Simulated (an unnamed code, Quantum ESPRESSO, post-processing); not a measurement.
# Nb2COS MXene, 1 layer in a field-effect set-up, part 4 of 7

How rigid are the bands of Nb2COS MXene, 1 layer under field-effect doping?

Quantum ESPRESSO 7.5; plane-wave DFT, PBE, GBRV ultrasoft pseudopotentials; geometry by the unnamed code with PAW datasets.

So far. Step 3 (Self-consistent run: neutral sheet, no gate): The run needed 25 iterations to bring the estimated error under 1e-07 Ry. Step 6 (Bands along a path: neutral sheet, no gate): By band count these two levels touch or overlap: there is no gap, and they are no band edges.

### Step 7. Self-consistent run: charge -0.0344 e against a gate

gate = .true. adds a charged plate at zgate that balances tot_charge; a barrier (block_1 to block_2, block_height) keeps the electrons off it, and dipfield leaves the far side free of field. Negative tot_charge adds electrons. The total energies that the log prints beside a gate are not used here.

The input, g1.in:

```
&control
  prefix = 'g1'
  outdir = './out'
  pseudo_dir = './pseudo'
  calculation = 'scf'
  tprnfor = .true.
  tefield = .true.
  dipfield = .true.
  gate = .true.
/
&system
  ibrav = 0
  nat = 5
  ntyp = 4
  ecutwfc = 40
  ecutrho = 200
  occupations = 'smearing'
  smearing = 'fd'
  degauss = 0.004
  edir = 3
  emaxpos = 0.199998
  eopreg = 0.01
  eamp = 0.0
  zgate = 0.211998
  block = .true.
  block_1 = 0.138896
  block_2 = 0.285101
  block_height = 2.0
  tot_charge = -0.0344
  nbnd = 27
/
&electrons
  conv_thr = 1e-07
  mixing_beta = 0.4
  electron_maxstep = 120
  mixing_mode = 'local-TF'
  startingpot = 'file'
/
ATOMIC_SPECIES
  S   32.0600  s_pbe_v1.4.uspp.F.UPF
  Nb  92.9064  nb_pbe_v1.uspp.F.UPF
  C   12.0110  c_pbe_v1.2.uspp.F.UPF
  O   15.9990  o_pbe_v1.2.uspp.F.UPF
CELL_PARAMETERS angstrom
  3.19789447489774 -0.00000000000000 0.00000000000000
  -1.59894723744887 2.76945785388334 -0.00000000000000
  0.00000000000000 -0.00000000000000 27.35869525870000
ATOMIC_POSITIONS crystal
  S   0.333333333333 0.666666666667 0.405591227373
  Nb  0.666666666667 0.333333333333 0.466423228398
  C   0.000000000000 -0.000000000000 0.511495276994
  Nb  0.333333333333 0.666666666667 0.556587719802
  O   0.666666666667 0.333333333333 0.594606865733
K_POINTS automatic
  12 12 1 0 0 0
```

On the command line:

```bash
$ cp -r out/g0.save out/g1.save
$ OMP_NUM_THREADS=1 mpirun -n 4 pw.x -nk 4 -in g1.in > g1.out
```

The log of the run:

```text
[banner, memory and clock lines left out]
Program PWSCF v.7.5 starts
[citation notice left out]

[...]
Message from routine setup:
[...]
bravais-lattice index     =            0
     lattice parameter (alat)  =       6.0431  a.u.
     unit-cell volume          =    1635.1247 (a.u.)^3
     number of atoms/cell      =            5
     number of atomic types    =            4
     number of electrons       =        42.03
     number of Kohn-Sham states=           27
     kinetic-energy cutoff     =      40.0000  Ry
     charge density cutoff     =     200.0000  Ry
     scf convergence threshold =      1.0E-07
     mixing beta               =       0.4000
     number of iterations used =            8  local-TF  mixing
     Exchange-correlation= SLA  PW   PBE  PBE
                           (   1   4   3   4   0   0   0)

[...]
PseudoPot. # 1 for S  read from file:
     ./pseudo/s_pbe_v1.4.uspp.F.UPF
     Pseudo is Ultrasoft + core correction, Zval =  6.0
     Generated by new atomic code, or converted to UPF format
     Using radial grid of  907 points,  6 beta functions with:
                l(1) =   0
                l(2) =   0
                l(3) =   1
                l(4) =   1
                l(5) =   2
                l(6) =   2
     Q(r) pseudized with  8 coefficients,  rinner =    1.300   1.300   1.300
                                                       1.300   1.300

     PseudoPot. # 2 for Nb read from file:
     ./pseudo/nb_pbe_v1.uspp.F.UPF
     Pseudo is Ultrasoft + core correction, Zval = 13.0
     Generated by new atomic code, or converted to UPF format
     Using radial grid of  887 points,  6 beta functions with:
                l(1) =   0
                l(2) =   0
                l(3) =   1
                l(4) =   1
                l(5) =   2
                l(6) =   2
     Q(r) pseudized with  6 coefficients,  rinner =    1.000   1.000   1.000
                                                       1.000   1.000

     PseudoPot. # 3 for C  read from file:
     ./pseudo/c_pbe_v1.2.uspp.F.UPF
     Pseudo is Ultrasoft + core correction, Zval =  4.0
     Generated by new atomic code, or converted to UPF format
     Using radial grid of  721 points,  4 beta functions with:
                l(1) =   0
                l(2) =   0
                l(3) =   1
                l(4) =   1
     Q(r) pseudized with  8 coefficients,  rinner =    1.100   1.100   1.100

     PseudoPot. # 4 for O  read from file:
     ./pseudo/o_pbe_v1.2.uspp.F.UPF
     Pseudo is Ultrasoft + core correction, Zval =  6.0
     Generated by new atomic code, or converted to UPF format
     Using radial grid of  737 points,  5 beta functions with:
                l(1) =   0
                l(2) =   0
                l(3) =   1
                l(4) =   1
                l(5) =   2
     Q(r) pseudized with  8 coefficients,  rinner =    0.900   0.900   0.900
                                                       0.900   0.900

     atomic species   valence    mass     pseudopotential
     S                 6.00    32.06000     S ( 1.00)
     Nb               13.00    92.90640     Nb( 1.00)
     C                 4.00    12.01100     C ( 1.00)
     O                 6.00    15.99900     O ( 1.00)

      6 Sym. Ops. (no inversion) found

                                    s                        frac. trans.

      isym =  1     identity

 cryst.   s( 1) = (     1          0          0      )
                  (     0          1          0      )
                  (     0          0          1      )

 cart.    s( 1) = (  1.0000000  0.0000000  0.0000000 )
                  (  0.0000000  1.0000000  0.0000000 )
                  (  0.0000000  0.0000000  1.0000000 )

      isym =  2     120 deg rotation - cryst. axis [0,0,1]

 cryst.   s( 2) = (     0          1          0      )
                  (    -1         -1          0      )
                  (     0          0          1      )

 cart.    s( 2) = ( -0.5000000 -0.8660254  0.0000000 )
                  (  0.8660254 -0.5000000  0.0000000 )
                  (  0.0000000  0.0000000  1.0000000 )

      isym =  3     120 deg rotation - cryst. axis [0,0,-1]

 cryst.   s( 3) = (    -1         -1          0      )
                  (     1          0          0      )
                  (     0          0          1      )

 cart.    s( 3) = ( -0.5000000  0.8660254  0.0000000 )
                  ( -0.8660254 -0.5000000  0.0000000 )
                  (  0.0000000  0.0000000  1.0000000 )

      isym =  4     inv. 180 deg rotation - cart. axis [1,0,0]

 cryst.   s( 4) = (    -1          0          0      )
                  (     1          1          0      )
                  (     0          0          1      )

 cart.    s( 4) = ( -1.0000000  0.0000000  0.0000000 )
                  (  0.0000000  1.0000000  0.0000000 )
                  (  0.0000000  0.0000000  1.0000000 )

      isym =  5     inv. 180 deg rotation - cryst. axis [0,1,0]

 cryst.   s( 5) = (     1          1          0      )
                  (     0         -1          0      )
                  (     0          0          1      )

 cart.    s( 5) = (  0.5000000  0.8660254  0.0000000 )
                  (  0.8660254 -0.5000000  0.0000000 )
                  (  0.0000000  0.0000000  1.0000000 )

      isym =  6     inv. 180 deg rotation - cryst. axis [1,1,0]

 cryst.   s( 6) = (     0         -1          0      )
                  (    -1          0          0      )
                  (     0          0          1      )

 cart.    s( 6) = (  0.5000000 -0.8660254  0.0000000 )
                  ( -0.8660254 -0.5000000  0.0000000 )
                  (  0.0000000  0.0000000  1.0000000 )

[...]
number of k points=    19  Fermi-Dirac smearing, width (Ry)=  0.0040
[...]
Dense  grid:    78179 G-vectors     FFT dimensions: (  27,  27, 240)

     Smooth grid:    55577 G-vectors     FFT dimensions: (  25,  25, 216)

[...]
total energy              =    -309.02529400 Ry
     estimated scf accuracy    <       0.00000046 Ry

     iteration # 20     ecut=    40.00 Ry     beta= 0.40
[...]
[...]
------------------
[...]
negative rho (up, down):  4.883E-03 0.000E+00

[...]
Dipole               -0.2941 Ry au,         -0.7476 Debye
[...]
total energy              =    -309.02529400 Ry
     estimated scf accuracy    <       0.00000019 Ry

     iteration # 21     ecut=    40.00 Ry     beta= 0.40
[...]
[...]
------------------
[...]
negative rho (up, down):  4.838E-03 0.000E+00

[...]
Dipole               -0.2935 Ry au,         -0.7459 Debye
[...]
total energy              =    -309.02529396 Ry
     estimated scf accuracy    <       0.00000014 Ry

     iteration # 22     ecut=    40.00 Ry     beta= 0.40
[...]
[...]
------------------
[...]
negative rho (up, down):  4.843E-03 0.000E+00

[...]
Dipole               -0.2926 Ry au,         -0.7437 Debye
[...]
End of self-consistent calculation

          k = 0.0000 0.0000 0.0000 (  6897 PWs)   bands (ev):

   -56.1802 -55.4286 -32.3890 -31.9808 -31.9808 -31.5108 -31.2899 -31.2899
   -18.7432 -13.7809 -11.4328  -6.6409  -5.6856  -5.6856  -4.3076  -3.3451
    -3.3451  -2.1978  -0.6493  -0.6493  -0.3710  -0.3710  -0.0313   1.3618
     1.3618   2.3848   2.9683

     occupation numbers
     1.0000   1.0000   1.0000   1.0000   1.0000   1.0000   1.0000   1.0000
     1.0000   1.0000   1.0000   1.0000   1.0000   1.0000   1.0000   1.0000
     1.0000   1.0000   1.0000   1.0000   0.9999   0.9999   0.9328   0.0000
     0.0000   0.0000   0.0000

          k = 0.0000 0.0962 0.0000 (  6935 PWs)   bands (ev):

   -56.1759 -55.4246 -32.3777 -32.0289 -31.9902 -31.5040 -31.3275 -31.2982
   -18.7127 -13.6879 -11.4365  -6.5260  -5.7177  -5.6117  -4.2211  -3.6380
    -3.3547  -2.1106  -1.3706  -1.1188  -0.4495   0.1070   0.4134   1.3879
     1.4766   2.5427   2.8401

     occupation numbers
     1.0000   1.0000   1.0000   1.0000   1.0000   1.0000   1.0000   1.0000
     1.0000   1.0000   1.0000   1.0000   1.0000   1.0000   1.0000   1.0000
     1.0000   1.0000   1.0000   1.0000   1.0000   0.5223   0.0039   0.0000
     0.0000   0.0000   0.0000

[...]
the Fermi energy is     0.1118 ev

!    total energy              =    -309.02529390 Ry
     estimated scf accuracy    <       0.00000010 Ry
     smearing contrib. (-TS)   =      -0.00150165 Ry
     internal energy E=F+TS    =    -309.02379224 Ry

     The total energy is F=E-TS. E is the sum of the following terms:
     one-electron contribution =   -3695.48479646 Ry
     hartree contribution      =    1849.25251427 Ry
     xc contribution           =     -56.23990211 Ry
     ewald contribution        =    1599.51752286 Ry
     electric field correction =       0.00065803 Ry
     gate field correction     =      -6.06978883 Ry

     convergence has been achieved in  22 iterations

     negative rho (up, down):  4.843E-03 0.000E+00

     Forces acting on atoms (cartesian axes, Ry/au):

     atom    1 type  1   force =     0.00000000    0.00000000   -0.00035989
     atom    2 type  2   force =     0.00000000    0.00000000    0.00158567
     atom    3 type  3   force =     0.00000000    0.00000000    0.00073784
     atom    4 type  2   force =     0.00000000    0.00000000   -0.00250558
     atom    5 type  4   force =     0.00000000    0.00000000    0.00054195
     The non-local contrib.  to forces
     atom    1 type  1   force =     0.00000000    0.00000000    0.20495991
     atom    2 type  2   force =     0.00000000    0.00000000   -0.01377051
     atom    3 type  3   force =     0.00000000    0.00000000   -0.04705184
     atom    4 type  2   force =     0.00000000    0.00000000   -0.07914078
     atom    5 type  4   force =    -0.00000000    0.00000000   -0.90770847
     The ionic contribution  to forces
     atom    1 type  1   force =     0.00000000   -0.00000000  -63.32552629
     atom    2 type  2   force =    -0.00000000    0.00000000  -67.84143622
     atom    3 type  3   force =     0.00000000   -0.00000000   -0.31865726
     atom    4 type  2   force =     0.00000000   -0.00000000   69.73444413
     atom    5 type  4   force =    -0.00000000    0.00000000   61.75117564
     The local contribution  to forces
     atom    1 type  1   force =     0.00000000   -0.00000000   63.05321448
     atom    2 type  2   force =    -0.00000000    0.00000000   67.70907595
     atom    3 type  3   force =     0.00000000    0.00000000    0.32561870
     atom    4 type  2   force =     0.00000000   -0.00000000  -69.77903292
     atom    5 type  4   force =    -0.00000000    0.00000000  -60.89392939
     The core correction contribution to forces
     atom    1 type  1   force =    -0.00000000    0.00000000   -0.01028180
     atom    2 type  2   force =     0.00000000   -0.00000000    0.00054468
     atom    3 type  3   force =     0.00000000   -0.00000000    0.00056082
     atom    4 type  2   force =    -0.00000000    0.00000000    0.00684825
     atom    5 type  4   force =    -0.00000000    0.00000000    0.00458751
     The Hubbard contrib.    to forces
     atom    1 type  1   force =     0.00000000    0.00000000    0.00000000
     atom    2 type  2   force =     0.00000000    0.00000000    0.00000000
     atom    3 type  3   force =     0.00000000    0.00000000    0.00000000
     atom    4 type  2   force =     0.00000000    0.00000000    0.00000000
     atom    5 type  4   force =     0.00000000    0.00000000    0.00000000
     The SCF correction term to forces
     atom    1 type  1   force =    -0.00000000    0.00000000    0.00002256
     atom    2 type  2   force =    -0.00000002    0.00000000    0.00142283
     atom    3 type  3   force =     0.00000000   -0.00000000    0.00034369
     atom    4 type  2   force =     0.00000001   -0.00000001    0.00066886
     atom    5 type  4   force =     0.00000000    0.00000000    0.00016746

     Gate contribution to forces:
     atom    1 type  1   force =     0.00000000    0.00000000    0.05025639
     atom    2 type  2   force =     0.00000000    0.00000000    0.08727076
     atom    3 type  3   force =     0.00000000    0.00000000    0.02192411
     atom    4 type  2   force =     0.00000000    0.00000000    0.05522869
     atom    5 type  4   force =     0.00000000    0.00000000    0.01925432

     Total force =     0.003124     Total SCF correction =     0.001618
     SCF correction compared to forces is large: reduce conv_thr to get better values

[...]
```

This step gave:

- Fermi energy: 0.1118 eV

The run needed 22 iterations to bring the estimated error under 1e-07 Ry.

### Step 8. Density by pp.x

The input, g1.rho.in:

```
&inputpp
  prefix = 'g1'
  outdir = './out'
  filplot = 'g1.rho.dat'
  plot_num = 0
/
```

On the command line:

```bash
$ OMP_NUM_THREADS=1 mpirun -n 4 pp.x -in g1.rho.in > g1.rho.out
```

Numbers from this step:

| Property | Result |
| --- | --- |
| electrons by integration | 42.03 e |

The density integrates to 42.034 electrons, as the 42.03 of the input ask.

### Step 9. Electrostatic potential

The potential should show the barrier, the kink at the plate, the step of the dipole correction and a flat far side.

The input, g1.pot.in:

```
&inputpp
  prefix = 'g1'
  outdir = './out'
  filplot = 'g1.pot.dat'
  plot_num = 11
/
```

On the command line:

```bash
$ OMP_NUM_THREADS=1 mpirun -n 4 pp.x -in g1.pot.in > g1.pot.out
```

The log of the run:

```text
[banner, memory and clock lines left out]
Program POST-PROC v.7.5 starts
[citation notice left out]

[...]
./out/g1.save/

[...]
negative rho (up, down):  4.843E-03 0.000E+00

     Adding external electric field

     Computed dipole along edir(3) :
        Dipole               -0.2926 Ry au,         -0.7437 Debye
        Dipole field         -0.0022 Ry au,

        Potential amp.        0.2302 Ry
        Total length         51.1834 bohr

     Calling punch_plot, plot_num =  11

     Adding external electric field

     Computed dipole along edir(3) :
        Dipole               -0.2926 Ry au,         -0.7437 Debye
        Dipole field         -0.0022 Ry au,

        Potential amp.        0.2302 Ry
        Total length         51.1834 bohr

     Writing data to file  g1.pot.dat
     Message from routine chdens:
     namelist plot not found or invalid, exiting
```

Electrostatic potential energy of an electron, with the sawtooth; zero at the Fermi level. Table of potential energy, planar mean by z:

| z (Å) | potential energy, planar mean (eV) |
| --- | --- |
| 0 | 5.60 |
| 1 | 5.60 |
| 2 | 5.60 |
| 3 | 5.60 |
| 4 | 25.2 |
| 5 | 32.8 |
| 6 | 29.8 |
| 7 | 30.5 |
| 8 | 3.98 |
| 9 | 4.61 |
| 10 | 3.68 |
| 11 | -12.6 |
| 12 | -6.79 |
| 13 | -24.2 |
| 14 | -10.0 |
| 15 | -24.8 |
| 16 | -11.1 |
| 17 | 3.80 |
| 18 | 5.55 |
| 19 | 5.60 |
| 20 | 5.60 |
| 21 | 5.60 |
| 22 | 5.60 |
| 23 | 5.60 |
| 24 | 5.60 |
| 25 | 5.60 |
| 26 | 5.60 |
| 27 | 5.60 |

### Step 10. Induced charge

The planar mean oscillates, so the rows of the table below give means over windows of 1 Å about each position, cut where the curve ends. Its maxima inside the range that stand out by 2 % of the span (Å: e/Å³): 10.1: 0.00268, 12.8: 3.8e-4, 13.9: 1.4e-4, 15.2: 2.3e-4. Its minima: 12.2: -4.9e-4, 13.2: -7.3e-7, 14.5: -9.4e-5, 15.7: -1.4e-4.

Table of planar mean by z; means over each step:

z (Å), planar mean (e/Å³) and a bar from the least value:
```
        5    0.00000 ##
        6    0.00000 ##
        7   -0.00001 ##
        8    0.00003 ###
        9    0.00062 ##########
       10    0.00224 ##############################
       11    0.00098 ##############
       12   -0.00018 
       13    0.00013 ####
       14    0.00005 ###
       15    0.00009 ###
       16   -0.00006 #
       17    0.00000 ##
       18    0.00000 ##
       19    0.00000 ##
```

The running integral, electrons below z by z:

| z (Å) | running integral, electrons below z (e/Å²) |
| --- | --- |
| 6 | -2.1e-7 |
| 7 | -3.2e-6 |
| 8 | -1.5e-5 |
| 9 | 2.1e-4 |
| 10 | 0.00179 |
| 11 | 0.00355 |
| 12 | 0.00386 |
| 13 | 0.00381 |
| 14 | 0.00387 |
| 15 | 0.00388 |
| 16 | 0.00389 |
| 17 | 0.00388 |
| 18 | 0.00388 |
| 19 | 0.00388 |
| 20 | 0.00388 |
| 21 | 0.00388 |
| 22 | 0.00388 |
| 23 | 0.00388 |
| 24 | 0.00388 |
| 25 | 0.00388 |
| 26 | 0.00388 |
| 27 | 0.00388 |

(Part 4 of 7 ends here.)

[Logs are printed without paths, hosts, clocks, repeated set-up lines and the standing remarks that a program may print on its own settings, such as how far it seeks lower states.]

[Hosts, paths, dates, database ids (printed as entryN), source tags and the programs' standing remarks are cut or masked in the printed files.]

[Maps of the electrostatic potential energy from the unnamed code leave out the sawtooth potential of an applied field or a dipole correction, so their vacuum need not be flat; planar profiles and work functions include it.]
